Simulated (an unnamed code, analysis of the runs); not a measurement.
# Conductance against length: trans-(CH=CH)1 chain with thiolate ends, between Au (111) faces with adatoms, and longer members, part 3 of 3

Aim: the decay constant of the conductance with molecular length.

unnamed code; DFT PBE, plane waves, PAW; relaxation of a junction, electrodes held but for their tips (the session's first sound run).

So far, conductance of the junction (G₀): step 3 (transmission, 80 atoms, molecule oligoene 1, thiolate ends …) 0.801; step 6 (84 atoms, molecule oligoene 2, thiolate ends, units 2) 0.766; step 9 (88 atoms, molecule oligoene 3, thiolate ends, units 3) 0.715; step 12 (92 atoms, molecule oligoene 4, thiolate ends, units 4) 0.679.

**13. Comparing the runs**

Times are for 1 × NVIDIA GB200 with 16 threads of Arm Neoverse V2, shared host. Results by setting:

```
no.                   molecule  units  transmission at the energy nearest the Fermi level, one spin  step of the lead's Hamiltonian (meV)  conductance of the junction (S/m²)  conductance of the junction (G₀)  added resistance times area (Ω um²)     time  memory (GiB)
  1  oligoene 1, thiolate ends      1                                                        0.8579                                  23.1                             9.20e13                            0.8011                             0.009733  2.8 min            17
  2  oligoene 2, thiolate ends      2                                                        0.8605                                  23.7                             8.80e13                            0.7658                              0.01023  2.7 min            18
  3  oligoene 3, thiolate ends      3                                                        0.8976                                    23                             8.22e13                            0.7154                              0.01103  2.9 min            18
  4  oligoene 4, thiolate ends      4                                                        0.8885                                  23.5                             7.80e13                            0.6786                              0.01169  2.9 min            19
```

The runs together. Table of transmission by energy, zero at the Fermi level:

```
energy (eV)  oligoene 1, thiolate ends, 1  oligoene 2, thiolate ends, 2  oligoene 3, thiolate ends, 3  oligoene 4, thiolate ends, 4
     -0.700                        0.0565                        0.0380                        0.0219                        0.0225
     -0.630                        0.0621                        0.0404                        0.0220                        0.0210
     -0.560                        0.0702                        0.0444                        0.0230                        0.0207
     -0.490                        0.0826                        0.0510                        0.0254                        0.0218
     -0.420                         0.106                        0.0640                        0.0310                        0.0256
     -0.350                         0.142                        0.0851                        0.0405                        0.0324
     -0.280                         0.211                         0.128                        0.0588                        0.0457
     -0.210                         0.345                         0.206                        0.0966                        0.0751
     -0.140                         0.596                         0.397                         0.201                         0.158
     -0.070                         0.936                         0.833                         0.575                         0.493
     -0.035                         0.963                         0.964                         0.897                         0.867
      0.000                         0.858                         0.861                         0.898                         0.888
      0.070                         0.509                         0.416                         0.327                         0.270
      0.140                         0.281                         0.198                         0.127                        0.0990
      0.210                         0.163                         0.106                        0.0629                        0.0488
      0.280                         0.125                        0.0770                        0.0461                        0.0350
      0.350                         0.159                        0.0648                        0.0367                        0.0256
      0.420                        0.0624                        0.0334                        0.0184                        0.0148
      0.490                        0.0423                        0.0239                        0.0134                        0.0112
      0.560                        0.0335                        0.0189                        0.0108                       0.00925
      0.630                        0.0278                        0.0156                       0.00907                       0.00808
      0.700                        0.0238                        0.0133                       0.00791                       0.00736
```

**14. Conductance and thermopower from T(E), 92 atoms**

This step: Landauer integrals over the computed T(E), interpolated linearly between its energies (analysis of the runs above).

The thermopower is 19.8 μV/K. The Lorenz ratio is 0.55, where the Wiedemann-Franz law gives 1. These values rest on a semilocal level alignment and on the mesh across the current. Moving the level by up to 0.1 eV either way gives -85 to 103 μV/K.

**15. The trend**

This step: exponential fit of the conductance against length (analysis of the runs above).

A straight line through the logarithm tests for exponential decay.

Conductance at 300 K, interpolated from T(E) against repeat units:

```
repeat units (unit)  conductance at 300 K, interpolated from T(E) (G₀)
               1.00                                              0.796
               2.00                                              0.758
               3.00                                              0.703
               4.00                                              0.665
```

Least-squares line through the logarithm of the conductance at 300 K, interpolated from T(E) (ln values against repeat units). The fit:

```
  slope  intercept  r.m.s. residual  points
-0.0617    -0.1623         0.005453       4
```

By hand, from the ends of the series: β = ln(0.796 / 0.665) / (4 − 1) = 0.06 a unit.

**16. The decay a length**

The same fit against the distance of the apex atoms as built gives a decay per Å, which compares across series.

The conductance at 300 K, interpolated from T(E) by distance of the apex atoms as built:

```
distance of the apex atoms as built (Å)  conductance at 300 K, interpolated from T(E) (G₀)
                                   7.51                                              0.796
                                   9.84                                              0.758
                                  12.22                                              0.703
                                  14.62                                              0.665
```

Least-squares line through the logarithm of the conductance at 300 K, interpolated from T(E) (ln values against distance of the apex atoms as built). The fit:

```
   slope  intercept  r.m.s. residual  points
-0.02605   -0.02875         0.005262       4
```

The line has a slope of -0.0261 per Å in ln G, and the 4 points scatter about it by 0.0053.

**17. The trend of the thermopower**

This step: linear fit of the thermopower against length (analysis of the runs above).

In tunnelling off resonance the thermopower changes about linearly with length; a straight line tests that.

The thermopower at 300 K by repeat units:

```
repeat units (unit)  thermopower at 300 K (μV/K)
               1.00                         23.7
               2.00                         24.6
               3.00                         18.8
               4.00                         19.8
```

Least-squares line through the thermopower at 300 K (values against repeat units). The fit:

```
 slope  intercept  r.m.s. residual  points
-1.761      26.13            1.523       4
```

The line has a slope of -1.76 μV/K a repeat unit, and the 4 points scatter about it by 1.5 μV/K.

**18. What came out**

- conductance, trans-(CH=CH)1 chain with thiolate ends: 0.801 G₀
- thermopower, trans-(CH=CH)1 chain with thiolate ends: 23.7 μV/K
- conductance, trans-(CH=CH)2 chain with thiolate ends: 0.766 G₀
- thermopower, trans-(CH=CH)2 chain with thiolate ends: 24.6 μV/K
- conductance, trans-(CH=CH)3 chain with thiolate ends: 0.715 G₀
- thermopower, trans-(CH=CH)3 chain with thiolate ends: 18.8 μV/K
- conductance, trans-(CH=CH)4 chain with thiolate ends: 0.679 G₀ (one error term of 54 %, so a rough value at best)
- thermopower, trans-(CH=CH)4 chain with thiolate ends: 19.8 μV/K (rough, as the conductance is)
- decay constant a repeat unit: 0.06
- decay constant a length: 0.026 per Å

The fitted decay constant is 0.062 a repeat unit, or 0.026 per Å. The conductance changes little with length, as where states that span the bridge lie at the Fermi level. A plain interpolation of the computed T(E) gives 0.665 G₀ for that run; the program's 0.679 G₀ comes from its own average, which also places band edges between the computed energies. In the first junction the transmission at the Fermi level is large, so states of the bridge and its contacts reach the Fermi level; how far they do hangs on a level alignment that a semilocal functional gives only roughly. The mesh of 4 × 4 points across the current is coarse: where the lead's channel count steps, T(E) can show bumps that belong to the mesh. Transport is coherent and elastic here: the atoms are frozen, so scattering by vibrations plays no part. The free region is short: held atoms still bear up to 0.6 eV/Å after a relaxation. Spin-orbit coupling is left out, which matters for the bands of heavy atoms. One term of the program's error estimate for a conductance, of a junction or of the perfect wire, reaches 54 % in this session.

[Logs are printed without paths, hosts, clocks, repeated set-up lines and the standing remarks that a program may print on its own settings, such as how far it seeks lower states.]

[Hosts, paths, dates, database ids (printed as entryN), source tags and the programs' standing remarks are cut or masked in the printed files.]
